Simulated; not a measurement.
# Calculated records

### Localised basis functions on generalised stacking fault on (111) (glide set) of a GaP-AlP solid solution (72 atoms)

The cell holds 72 atoms: 18 Al, 36 P and 18 Ga. Its edges and angles: a = 6.683 Å, b = 11.576 Å, c = 20.062 Å, α = 90.0°, β = 72.2°, γ = 90.0°. It derives from GaP and AlP. zinc-blende GaP (a = 5.4569 A), cell with z along [111], 1 x 3 x 2 periods; the third cell vector is tilted by 0.917 of 1/2[11-2] and lengthened by 0.2 A, so the cell holds one fault (glide set); displaced by a Gaussian of 0.01 A; 18 of 36 Ga sites given to Al at random (lattice constant by Vegard's rule between GaP and AlP). The structure's axis is c.

* method: Kohn-Sham DFT, PBE, PAW (set soft_2), plane waves (and 4 further levels or steps)
* program: unnamed code
* settings of one run: cutoff 420 eV, 2×1×1 k-mesh, Gaussian occupations, smearing width 0.05 eV, threads 4, repeats 1×1×1, PAW set soft 2
* cost: 12 runs, 16 min in all on 4 threads of Intel Xeon 6975P-C (Granite Rapids), shared host (the runs of this entry)
* notes: The geometry was built by rule, was displaced at random and isn’t relaxed at this level: its force components are 1.9 eV/Å r.m.s. The host structure and its lattice constant were typed by rule, without a check against the phase diagram.
* free energy per atom: -1458.3056 eV/atom
* density: 3.209 g/cm³
* pressure: 4.216 GPa
* r.m.s. force component: 1.871 eV/Å
* spacing of highest filled and lowest empty level: 0.6671 eV
* wall time of the 11 DFT runs: 16 min

Against plane waves at 420 eV, the forces differ by 0.41 meV/Å (0.022 %) with support functions medium, and by 0.17 meV/Å in the closest run (support functions high). At 72 atoms the fastest of the runs at a preset level, support functions low, takes roughly 2.2 times the time of plane waves (whose run also made extra analyses, so the like-for-like ratio is larger), in 11 SCF cycles against 9.

[Hosts, paths, dates, database ids (printed as entryN), source tags and the programs' standing remarks are cut or masked in the printed files.]
